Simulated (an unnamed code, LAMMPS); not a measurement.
# A frame of aqueous N(CH3)4+ and TFSI-, 0.9 mol of salt per kg of water from 300 K (212 atoms): where an added charge goes, part 2 of 4

Does an extra electron or hole in a frame of aqueous N(CH3)4+ and TFSI-, 0.9 mol of salt per kg of water from 300 K (212 atoms) stay spread out, or do the atoms trap it?

unnamed code; Kohn-Sham DFT, LDA, PAW (set soft_2), plane waves.

The cell: 6 C, 2 N, 132 H, 2 S, 64 O and 6 F. The network of contacts between molecules at the start is that of the classical potential that made the cell. The Brillouin zone is sampled at Γ only, in a cell whose shortest periodic width is 13 Å. The liquid is relaxed first.

So far. Step 2 (Single point at the start): The r.m.s. force at the start is 0.58 eV/Å.

### 3. Relaxation

The atoms are relaxed in the fixed cell, aiming at the force tolerance of the input.

The input, input.yaml:

```yaml
crystal:
  lattice:
    - [12.97113, 0.0, 0.0]
    - [0.0, 12.97113, 0.0]
    - [0.0, 0.0, 12.97113]
  atoms:
    [... the 212 atom lines of step 2 ...]
kpoints:
  mp_grid: { grid: [1, 1, 1] }
hamiltonian:
  xc: lda
scf:
  occupations: { method: fixed }
output:
  forces: true
relax:
  f_tol: 0.06
  max_steps: 150
```

Started as:

```bash
> dft run input.yaml --threads 4 --pin off --max-ram 8192MiB --backend cpu --events-out ev --progress --plain --runs-dir out
```

Numbers of over 12 decimals in the logs are rounded to 6 here.

Log:

```text
[...]
Crystal: 212 atoms, lattice volume = 2182.395 Å³
Basis set: ecut = 420 eV, 42691 PW (Γ)
Bands: 514, of which v1, the nominal top of the filled ones, is band 302 counted from 1 (301 counted from 0)
Symmetry: 1 space group operations
[...]
k-points: 1
[...]
SCF iter   1: F=—  HF=-46317.712112 eV  |F-HF|=—  |Δ(HF+E_count)|=         —  Δρ=8.27e-3  dr2=1.11e0  ethr=1.77e-3  ⟨swp⟩=5.0  Hψ=1649  notcnv=0  defer=207
[...]
SCF iter   7: F=-46317.303138 eV  HF=-46317.303136 eV  |F-HF|=1.98e-6  |Δ(HF+E_count)|=   2.46e-6  Δρ=2.77e-5  dr2=1.72e-5  ethr=1.49e-8  ⟨swp⟩=3.0  Hψ=1456  notcnv=0
SCF 1 converged in 7 iterations: F = -46317.303138 eV  dr2 = 1.72e-5
[...]
relax step   1: F+E_penalty+E_count = -46317.30313761 eV  Δ(F+E_penalty+E_count) = +0.000e0 eV  max|allowed force component| = 4.209e0 eV/Å  Δτ_max = 0.0000 Å  (7 SCF iters, dr2 threshold 9.00e-5 eV, accepted)
[... from here on, the SCF cycles and remarks between the steps are left out ...]
relax step   2: F+E_penalty+E_count = -46322.97026203 eV  Δ(F+E_penalty+E_count) = -5.667e0 eV  max|allowed force component| = 2.322e0 eV/Å  Δτ_max = 0.1928 Å  (7 SCF iters, dr2 threshold 1.00e-4 eV, accepted)
relax step   3: F+E_penalty+E_count = -46324.98756110 eV  Δ(F+E_penalty+E_count) = -2.017e0 eV  max|allowed force component| = 1.733e0 eV/Å  Δτ_max = 0.1950 Å  (7 SCF iters, dr2 threshold 1.00e-4 eV, accepted)
relax step   4: F+E_penalty+E_count = -46326.49413166 eV  Δ(F+E_penalty+E_count) = -1.507e0 eV  max|allowed force component| = 9.595e-1 eV/Å  Δτ_max = 0.1948 Å  (7 SCF iters, dr2 threshold 1.00e-4 eV, accepted)
relax step   5: F+E_penalty+E_count = -46327.76253766 eV  Δ(F+E_penalty+E_count) = -1.268e0 eV  max|allowed force component| = 5.155e-1 eV/Å  Δτ_max = 0.1949 Å  (7 SCF iters, dr2 threshold 1.00e-4 eV, accepted)
relax step   6: F+E_penalty+E_count = -46328.69261704 eV  Δ(F+E_penalty+E_count) = -9.301e-1 eV  max|allowed force component| = 4.869e-1 eV/Å  Δτ_max = 0.1925 Å  (7 SCF iters, dr2 threshold 7.67e-5 eV, accepted)
relax step   7: F+E_penalty+E_count = -46329.48627152 eV  Δ(F+E_penalty+E_count) = -7.937e-1 eV  max|allowed force component| = 4.050e-1 eV/Å  Δτ_max = 0.2000 Å  (7 SCF iters, dr2 threshold 6.84e-5 eV, accepted)
relax step   8: F+E_penalty+E_count = -46330.19761537 eV  Δ(F+E_penalty+E_count) = -7.113e-1 eV  max|allowed force component| = 2.622e-1 eV/Å  Δτ_max = 0.1941 Å  (7 SCF iters, dr2 threshold 1.00e-4 eV, accepted)
relax step   9: F+E_penalty+E_count = -46330.64324847 eV  Δ(F+E_penalty+E_count) = -4.456e-1 eV  max|allowed force component| = 4.351e-1 eV/Å  Δτ_max = 0.1957 Å  (8 SCF iters, dr2 threshold 2.88e-5 eV, accepted)
relax step  10: F+E_penalty+E_count = -46330.94481121 eV  Δ(F+E_penalty+E_count) = -3.016e-1 eV  max|allowed force component| = 4.166e-1 eV/Å  Δτ_max = 0.1949 Å  (7 SCF iters, dr2 threshold 7.93e-5 eV, accepted)
relax step  11: F+E_penalty+E_count = -46331.16578225 eV  Δ(F+E_penalty+E_count) = -2.210e-1 eV  max|allowed force component| = 8.931e-1 eV/Å  Δτ_max = 0.1914 Å  (6 SCF iters, dr2 threshold 1.00e-4 eV, accepted)
relax step  12: F+E_penalty+E_count = -46331.40635455 eV  Δ(F+E_penalty+E_count) = -2.406e-1 eV  max|allowed force component| = 9.851e-1 eV/Å  Δτ_max = 0.2000 Å  (6 SCF iters, dr2 threshold 1.00e-4 eV, accepted)
relax step  13: F+E_penalty+E_count = -46331.62191645 eV  Δ(F+E_penalty+E_count) = -2.156e-1 eV  max|allowed force component| = 6.542e-1 eV/Å  Δτ_max = 0.1948 Å  (6 SCF iters, dr2 threshold 1.00e-4 eV, accepted)
relax step  14: F+E_penalty+E_count = -46331.93561602 eV  Δ(F+E_penalty+E_count) = -3.137e-1 eV  max|allowed force component| = 5.457e-1 eV/Å  Δτ_max = 0.2000 Å  (6 SCF iters, dr2 threshold 1.00e-4 eV, accepted)
relax step  15: F+E_penalty+E_count = -46332.24459760 eV  Δ(F+E_penalty+E_count) = -3.090e-1 eV  max|allowed force component| = 6.065e-1 eV/Å  Δτ_max = 0.1944 Å  (7 SCF iters, dr2 threshold 1.00e-4 eV, accepted)
relax step  16: F+E_penalty+E_count = -46332.47560822 eV  Δ(F+E_penalty+E_count) = -2.310e-1 eV  max|allowed force component| = 4.615e-1 eV/Å  Δτ_max = 0.1951 Å  (7 SCF iters, dr2 threshold 1.00e-4 eV, accepted)
relax step  17: F+E_penalty+E_count = -46332.62816062 eV  Δ(F+E_penalty+E_count) = -1.526e-1 eV  max|allowed force component| = 9.077e-1 eV/Å  Δτ_max = 0.1948 Å  (7 SCF iters, dr2 threshold 1.00e-4 eV, accepted)
relax step  18: F+E_penalty+E_count = -46332.77670785 eV  Δ(F+E_penalty+E_count) = -1.485e-1 eV  max|allowed force component| = 3.212e-1 eV/Å  Δτ_max = 0.1930 Å  (7 SCF iters, dr2 threshold 1.00e-4 eV, accepted)
relax step  19: F+E_penalty+E_count = -46332.87452545 eV  Δ(F+E_penalty+E_count) = -9.782e-2 eV  max|allowed force component| = 2.388e-1 eV/Å  Δτ_max = 0.1463 Å  (7 SCF iters, dr2 threshold 1.29e-5 eV, accepted)
relax step  20: F+E_penalty+E_count = -46332.96972109 eV  Δ(F+E_penalty+E_count) = -9.520e-2 eV  max|allowed force component| = 3.440e-1 eV/Å  Δτ_max = 0.1792 Å  (8 SCF iters, dr2 threshold 7.14e-6 eV, accepted)
relax step  21: F+E_penalty+E_count = -46333.07096286 eV  Δ(F+E_penalty+E_count) = -1.012e-1 eV  max|allowed force component| = 3.525e-1 eV/Å  Δτ_max = 0.1946 Å  (7 SCF iters, dr2 threshold 6.54e-5 eV, accepted)
relax step  22: F+E_penalty+E_count = -46333.18029587 eV  Δ(F+E_penalty+E_count) = -1.093e-1 eV  max|allowed force component| = 2.784e-1 eV/Å  Δτ_max = 0.1947 Å  (6 SCF iters, dr2 threshold 1.00e-4 eV, accepted)
relax step  23: F+E_penalty+E_count = -46333.30107093 eV  Δ(F+E_penalty+E_count) = -1.208e-1 eV  max|allowed force component| = 3.206e-1 eV/Å  Δτ_max = 0.1919 Å  (6 SCF iters, dr2 threshold 4.83e-5 eV, accepted)
relax step  24: F+E_penalty+E_count = -46333.41858761 eV  Δ(F+E_penalty+E_count) = -1.175e-1 eV  max|allowed force component| = 4.725e-1 eV/Å  Δτ_max = 0.1945 Å  (6 SCF iters, dr2 threshold 6.41e-5 eV, accepted)
[...]
relax step  33: F+E_penalty+E_count = -46333.81805193 eV  Δ(F+E_penalty+E_count) = +3.812e-3 eV  max|allowed force component| = 1.514e-1 eV/Å  Δτ_max = 0.2000 Å  (8 SCF iters, dr2 threshold 4.84e-6 eV, rejected (line search))
relax step  34: F+E_penalty+E_count = -46333.83777419 eV  Δ(F+E_penalty+E_count) = -1.591e-2 eV  max|allowed force component| = 5.622e-2 eV/Å  Δτ_max = 0.0981 Å  (10 SCF iters, accepted)
relax step  35: F+E_penalty+E_count = -46333.84219945 eV  Δ(F+E_penalty+E_count) = -4.425e-3 eV  max|allowed force component| = 8.859e-2 eV/Å  Δτ_max = 0.0976 Å  (9 SCF iters, accepted)
relax step  36: F+E_penalty+E_count = -46333.84624525 eV  Δ(F+E_penalty+E_count) = -4.046e-3 eV  max|allowed force component| = 8.064e-2 eV/Å  Δτ_max = 0.0464 Å  (9 SCF iters, accepted)
[...]
relax step  44: F+E_penalty+E_count = -46334.23378826 eV  Δ(F+E_penalty+E_count) = +4.378e-2 eV  max|allowed force component| = 2.934e-1 eV/Å  Δτ_max = 0.2000 Å  (8 SCF iters, dr2 threshold 2.27e-5 eV, rejected (line search))
relax step  45: F+E_penalty+E_count = -46334.31236940 eV  Δ(F+E_penalty+E_count) = -3.480e-2 eV  max|allowed force component| = 1.047e-1 eV/Å  Δτ_max = 0.0975 Å  (10 SCF iters, accepted)
relax step  46: F+E_penalty+E_count = -46334.31208813 eV  Δ(F+E_penalty+E_count) = +2.813e-4 eV  max|allowed force component| = 1.281e-1 eV/Å  Δτ_max = 0.0795 Å  (9 SCF iters, rejected (line search))
relax step  47: F+E_penalty+E_count = -46334.31988725 eV  Δ(F+E_penalty+E_count) = -7.518e-3 eV  max|allowed force component| = 9.349e-2 eV/Å  Δτ_max = 0.0381 Å  (9 SCF iters, accepted)
relax step  48: F+E_penalty+E_count = -46334.32314686 eV  Δ(F+E_penalty+E_count) = -3.260e-3 eV  max|allowed force component| = 8.750e-2 eV/Å  Δτ_max = 0.0481 Å  (9 SCF iters, accepted)
[...]
relax step  51: F+E_penalty+E_count = -46334.33227673 eV  Δ(F+E_penalty+E_count) = -3.322e-3 eV  max|allowed force component| = 1.269e-1 eV/Å  Δτ_max = 0.0850 Å  (7 SCF iters, dr2 threshold 4.48e-6 eV, accepted)
relax step  52: F+E_penalty+E_count = -46334.33638737 eV  Δ(F+E_penalty+E_count) = -4.111e-3 eV  max|allowed force component| = 2.705e-1 eV/Å  Δτ_max = 0.1302 Å  (7 SCF iters, dr2 threshold 1.17e-5 eV, accepted)
relax step  53: F+E_penalty+E_count = -46334.34173143 eV  Δ(F+E_penalty+E_count) = -5.344e-3 eV  max|allowed force component| = 4.357e-1 eV/Å  Δτ_max = 0.1427 Å  (5 SCF iters, dr2 threshold 7.32e-5 eV, accepted)
relax step  54: F+E_penalty+E_count = -46334.35369060 eV  Δ(F+E_penalty+E_count) = -1.196e-2 eV  max|allowed force component| = 5.958e-1 eV/Å  Δτ_max = 0.1946 Å  (6 SCF iters, dr2 threshold 1.00e-4 eV, accepted)
relax step  55: F+E_penalty+E_count = -46334.37785658 eV  Δ(F+E_penalty+E_count) = -2.417e-2 eV  max|allowed force component| = 5.387e-1 eV/Å  Δτ_max = 0.1944 Å  (5 SCF iters, dr2 threshold 1.00e-4 eV, accepted)
relax step  56: F+E_penalty+E_count = -46334.41224363 eV  Δ(F+E_penalty+E_count) = -3.439e-2 eV  max|allowed force component| = 4.033e-1 eV/Å  Δτ_max = 0.1910 Å  (5 SCF iters, dr2 threshold 1.00e-4 eV, accepted)
relax step  57: F+E_penalty+E_count = -46334.44377788 eV  Δ(F+E_penalty+E_count) = -3.153e-2 eV  max|allowed force component| = 1.625e-1 eV/Å  Δτ_max = 0.1928 Å  (5 SCF iters, dr2 threshold 9.12e-5 eV, accepted)
relax step  58: F+E_penalty+E_count = -46334.44985004 eV  Δ(F+E_penalty+E_count) = -6.072e-3 eV  max|allowed force component| = 8.352e-2 eV/Å  Δτ_max = 0.1099 Å  (7 SCF iters, dr2 threshold 4.29e-6 eV, accepted)
relax step  59: F+E_penalty+E_count = -46334.45326372 eV  Δ(F+E_penalty+E_count) = -3.414e-3 eV  max|allowed force component| = 9.723e-2 eV/Å  Δτ_max = 0.0165 Å  (7 SCF iters, accepted)
relax step  60: F+E_penalty+E_count = -46334.45716797 eV  Δ(F+E_penalty+E_count) = -3.904e-3 eV  max|allowed force component| = 6.190e-2 eV/Å  Δτ_max = 0.0332 Å  (8 SCF iters, accepted)
relax step  61: F+E_penalty+E_count = -46334.45828232 eV  Δ(F+E_penalty+E_count) = -1.114e-3 eV  max|allowed force component| = 4.247e-2 eV/Å  Δτ_max = 0.0174 Å  (7 SCF iters, accepted)
SCF converged after 7 iterations
Free energy (F): -46334.458282 eV
[...]
Internal energy: -46334.458282 eV  (E = F + TS)
E sigma→0 (E₀):  -46334.458282 eV
Fermi energy:    -2.292961 eV
[...]
--- Forces (eV/Å), atoms counted from 1 ---
  atom   1  C      0.00038715     0.00159876     0.00007258
  atom   2  N      0.00349667    -0.00234430     0.00000857
  atom   3  C     -0.00235799     0.00035528     0.00199544
  atom   4  C      0.00004535    -0.00252328    -0.00181775
  atom   5  C      0.00319683    -0.00017974     0.00011302
  atom   6  H     -0.00071207     0.00145829     0.00160664
  atom   7  H     -0.00093671     0.00069477     0.00159825
  atom   8  H     -0.00096859     0.00136267     0.00160307
  atom   9  H     -0.00156428    -0.00121829     0.00068447
  atom  10  H     -0.00140016     0.00012302     0.00221297
  atom  11  H     -0.00068654    -0.00082777    -0.00009505
  atom  12  H     -0.00045693     0.00090167    -0.00110056
  atom  13  H      0.00317625     0.00056265    -0.00159799
  atom  14  H     -0.00044362     0.00196770     0.00054878
[...]
atom 211  H      0.00247361     0.00059540    -0.00074493
  atom 212  H      0.00247087     0.00208554    -0.00211820
  max |Σ_I F_I| component: 2.90e-4 eV/Å
--- Relaxed structure (61 steps of the walk, 58 accepted, 0 SCFs on fresh bases) ---
  F+E_penalty+E_count = -46334.45828232 eV   max|allowed force component| = 4.247e-2 eV/Å
  atoms:
    - { symbol: C, position: [0.569685, 0.344049, 0.567450] }
    - { symbol: N, position: [0.627505, 0.423048, 0.509443] }
    - { symbol: C, position: [0.610223, 0.525210, 0.556121] }
    - { symbol: C, position: [0.738475, 0.397620, 0.512576] }
[...]
- { symbol: H, position: [0.555482, 0.081353, 0.149674] }
```

It took 23 min on 4 threads of Arm Neoverse V1, shared host; peak memory 2.7 GiB; 89 min of CPU time.

The relaxation converged after 61 steps, 17.2 eV below its start, with a largest force component of 0.042 eV/Å.

### 4. Single point at the relaxed geometry

The electronic structure is read at the final geometry, in a run of its own.

The input, input.yaml:

```yaml
crystal:
  lattice:
    - [12.97113, 0.0, 0.0]
    - [0.0, 12.97113, 0.0]
    - [0.0, 0.0, 12.97113]
  atoms:
    - { symbol: C, position: [0.56968, 0.34405, 0.56745] }
    - { symbol: "N", position: [0.62751, 0.42305, 0.50944] }
    - { symbol: C, position: [0.61022, 0.52521, 0.55612] }
    - { symbol: C, position: [0.73847, 0.39762, 0.51258] }
    - { symbol: C, position: [0.5909, 0.42407, 0.40161] }
    - { symbol: H, position: [0.59744, 0.34199, 0.64745] }
    [... 200 atom lines left out ...]
    - { symbol: O, position: [0.31319, 0.89602, 0.12702] }
    - { symbol: H, position: [0.27013, 0.91852, 0.19111] }
    - { symbol: H, position: [0.26738, 0.9126, 0.06962] }
    - { symbol: O, position: [0.60816, 0.12502, 0.18639] }
    - { symbol: H, position: [0.57508, 0.14921, 0.25535] }
    - { symbol: H, position: [0.55548, 0.08135, 0.14967] }
kpoints:
  mp_grid: { grid: [1, 1, 1] }
hamiltonian:
  xc: lda
scf:
  occupations: { method: fixed }
output:
  forces: true
  stress: true
  populations: intrinsic
  dos:
    method: { smearing: { sigma: 0.1 } }
    de: 0.1
    projected: { site_lists: { C: [C], F: [F], H: [H], "N": ["N"], O: [O] } }
  eigenvalues: true
  write_density: true
  write_potential: true
  volumetric_format: npy
  elf: true
```

Log:

```text
[...]
Crystal: 212 atoms, lattice volume = 2182.395 Å³
Basis set: ecut = 420 eV, 42691 PW (Γ)
Bands: 514, of which v1, the nominal top of the filled ones, is band 302 counted from 1 (301 counted from 0)
Symmetry: 1 space group operations
[...]
k-points: 1
[...]
SCF iter   1: F=—  HF=-46334.859079 eV  |F-HF|=—  |Δ(HF+E_count)|=         —  Δρ=7.94e-3  dr2=1.06e0  ethr=1.77e-3  ⟨swp⟩=5.0  Hψ=2011  notcnv=0  defer=205
[...]
SCF iter  11: F=-46334.458269 eV  HF=-46334.458269 eV  |F-HF|=6.01e-8  |Δ(HF+E_count)|=   2.41e-7  Δρ=8.65e-7  dr2=1.98e-8  ethr=1.66e-11  ⟨swp⟩=10.0  Hψ=3085  notcnv=0
SCF 1 converged in 11 iterations: F = -46334.458269 eV  dr2 = 1.98e-8
[...]
WARN: The input density's exchange-correlation potential varies sharply where the density is thin. Do not read a vacuum level from v_tot or v_xc, or from such a field of the output density. On a cell that repeats whose density bears no net charge and no dipole along the vacuum's axis use v_es (v_loc + v_h of the components); [...]
SCF converged after 11 iterations
Free energy (F): -46334.458269 eV
[...]
Internal energy: -46334.458269 eV  (E = F + TS)
E sigma→0 (E₀):  -46334.458269 eV
Fermi energy:    -2.293145 eV
[...]
--- Forces (eV/Å), atoms counted from 1 ---
  atom   1  C      0.00400058     0.00099483     0.00089121
  atom   2  N     -0.00093655    -0.00283296     0.00230093
  atom   3  C      0.00275906     0.00145785     0.00374619
  atom   4  C      0.00451355    -0.00067035    -0.00483439
  atom   5  C      0.00379439    -0.00458820    -0.00063473
  atom   6  H     -0.00173566     0.00172957    -0.00040741
  atom   7  H     -0.00216865     0.00115708     0.00170758
  atom   8  H     -0.00114215     0.00219506     0.00186398
  atom   9  H     -0.00348620    -0.00078829     0.00040415
  atom  10  H     -0.00232455     0.00027883    -0.00028271
  atom  11  H     -0.00223507    -0.00231697     0.00110423
  atom  12  H     -0.00077260     0.00118528    -0.00043984
  atom  13  H      0.00156626    -0.00133648    -0.00061858
  atom  14  H     -0.00101942     0.00151035     0.00117485
[...]
atom 211  H      0.00287088     0.00068967    -0.00197699
  atom 212  H      0.00339369     0.00316192    -0.00129600
  max |Σ_I F_I| component: 3.06e-4 eV/Å
--- Stress (GPa, compression-positive) ---
       -1.457247       0.067294      -0.316051
        0.067294      -1.387578      -0.263011
       -0.316051      -0.263011      -1.461904
  P = ⅓ Tr σ = -1.4356 GPa (-14.356 kbar)
--- Band table (eV) ---
[...]
--- intrinsic populations: 212 sites ---
  site symbol       q [e]
     0      C      4.4366
     1      N      4.8612
     2      C      4.4454
[...]
211      H      0.6278
  spilling = 0.000000 (of n_electrons = 604.000000)
```

The job ended after 82 s (4 threads; peak memory 3 GiB).

The program notes that the exchange-correlation potential is rough where the density is thin.

The run gave:

```yaml
free_energy: -46334.4583 eV
free_energy_per_atom: -218.5588 eV/atom
scf_cycles: 11
pressure: -1.436 GPa
r_m_s_force_component: 0.00467 eV/Å
longest_force: 0.04486 eV/Å
fermi_energy: -2.293 eV
spacing_of_highest_filled_and_lowest_empty_level: 4.568 eV
```

Intrinsic-atomic-orbital charges by element and coordination:

```tsv
element	coordination	atoms	mean charge (e)	spread	least	most
C	all	6	-0.0967	0.495	-0.453	0.605
F	all	6	-0.236	0.0126	-0.26	-0.217
H	all	132	0.358	0.0485	0.195	0.414
N	all	2	-0.465	0.604	-1.07	0.139
N	2	1	-1.07	0	-1.07	-1.07
N	4	1	0.139	0	0.139	0.139
O	all	64	-0.758	0.033	-0.865	-0.714
O	1	4	-0.862	0.0021	-0.865	-0.860
O	2	60	-0.751	0.0199	-0.807	-0.714
S	all	2	2.11	0.004	2.10	2.11
```

States in the cell by windows of 1 eV, zero at the Fermi level; the larger projections on atomic orbitals stand beside the total:

```tsv
from (eV)	to (eV)	total	O p	H s	F p
-14	-13	2.0	0.0	0.0	0.2
-13	-12	5.7	0.0	0.9	0.7
-12	-11	4.3	0.0	0.6	0.8
-11	-10	1.8	0.1	0.0	0.7
-10	-9	7.1	0.2	0.0	4.1
-9	-8	7.0	0.9	1.0	2.3
-8	-7	13.8	8.9	3.4	0.2
-7	-6	89.0	56.9	24.5	1.1
-6	-5	42.8	22.7	8.1	9.7
-5	-4	38.0	19.2	4.3	8.2
-4	-3	53.2	33.6	6.6	2.4
-3	-2	52.4	41.0	3.3	0.7
-2	-1	57.1	52.2	0.7	0.5
-1	0	83.1	81.1	0.3	0.1
0	1	2.8	2.8	0.0	0.0
1	4	0.0	0.0	0.0	0.0
4	5	2.0	0.1	1.1	0.0
```

With fixed occupations the program's Fermi level is the highest filled level; weight inside the gap is the broadening of levels at its edges.

Between -26 and -14 eV lie 140 more states.

Not all projections were asked for or kept, so they needn't add up to the total.

The levels nearest the highest filled one (over half full), pooled over k-points and spins:

```tsv
level less the highest filled one (eV)	occupation
-0.297	2
-0.274	2
-0.182	2
-0.0953	2
-0.0493	2
0	2
4.57	0
5.18	0
5.44	0
5.53	0
5.67	0
5.73	0
```

Valence density in the bc plane at fractional x = 0.004, with atoms of S and C and F and H within 0.2 Å of it. It is the smooth field of the valence electrons, not physical close to the nuclei.

Ten steps, logarithmic in the rise over the least value, from '0' (-0.01 × 1e0 e/Å³) to '9' (9.33 × 1e0 e/Å³), each cell a mean:
```
00000000000000000100001345455445688520
00000000000000013431101245554333455310
00000000000000248974201245664211111000
00000000111010259985322245764210000000
10000011211000135666543234543100000111
43111223321000123566643211111000001245
75334466531000135665432100000000001368
75345678642000135643110000000000001368
43223456631000012321111000000000001355
11000124421000000001222210000000012333
10000012443100000001345421000000123432
10000013564210000001356521000000134542
10000013554210000000134321000001233331
00000011232100000000011100000012343210
00000000110000000000000000000123332100
00000000000000000000000000011223211000
00000000000000000000000000123221100000
00000000000000000000000001244421000000
00000000000000000110000001244321000000
00111100000000012332100001133210000000
01233210000000123543210011111110000000
01233210000000013443211233321111110000
00111110000000001111111356532222333210
00000000000000000000011356654334677420
```
Columns run along b (13.0 Å), rows up along c (13.0 Å). Atoms in or near the plane, at fractional coordinates: S at (0.68, 0.96), C at (0.50, 0.77), F at (0.44, 0.86), H at (0.59, 0.49), H at (0.10, 0.68), H at (0.20, 0.61), H at (0.95, 0.63).

ELF in the bc plane at fractional x = 0.004, with atoms of S and C and F and H within 0.2 Å of it. It is the smooth field of the valence electrons, not physical close to the nuclei.

Ten even steps from '0' (0.00) to '9' (0.93), each cell a mean:
```
00000000000000000000001453138754778862
00000000000000035663001366665422356530
00000000111000488887100258876300000000
00000000122000588676210268789730000000
10000001221000145663452147899830000012
65201234320000012441452002344300001478
78436778862000367763321000000000013687
79459877873000478862000000000000013787
75214579972000145530011100000000002799
10000146631000000001366520000000123343
10000013565310000003678741000000267863
20000037998520000012589961000000158885
20000025788620000001368840000000134554
00000002344310000000122200000122465211
00000000000000000000000000000255443100
00000000000000000000000000111245422100
00000000000000000000000002566421100000
00000000000000000000000003688752000000
00000000000000012221000002577641000000
00010000000000146775200000378510000000
00133100000000268886310122112100000000
00133210000000146765200477630001100000
00011110000000012221002578751011123310
00000000000000000000001467754434677751
```
Columns run along b (13.0 Å), rows up along c (13.0 Å). Atoms in or near the plane, at fractional coordinates: S at (0.68, 0.96), C at (0.50, 0.77), F at (0.44, 0.86), H at (0.59, 0.49), H at (0.10, 0.68), H at (0.20, 0.61), H at (0.95, 0.63).

Between filled and empty levels lie 4.57 eV (at Γ alone); a local or semilocal functional tends to put such gaps too low. In a disordered cell it changes from sample to sample and from frame to frame. Mean intrinsic-atomic-orbital charges: C -0.10, F -0.24, H +0.36, N -0.47, O -0.76, S +2.11 e.

(Part 2 of 4 ends here.)

[Logs are printed without paths, hosts, clocks, repeated set-up lines and the standing remarks that a program may print on its own settings, such as how far it seeks lower states.]

[Hosts, paths, dates, database ids (printed as entryN), source tags and the programs' standing remarks are cut or masked in the printed files.]
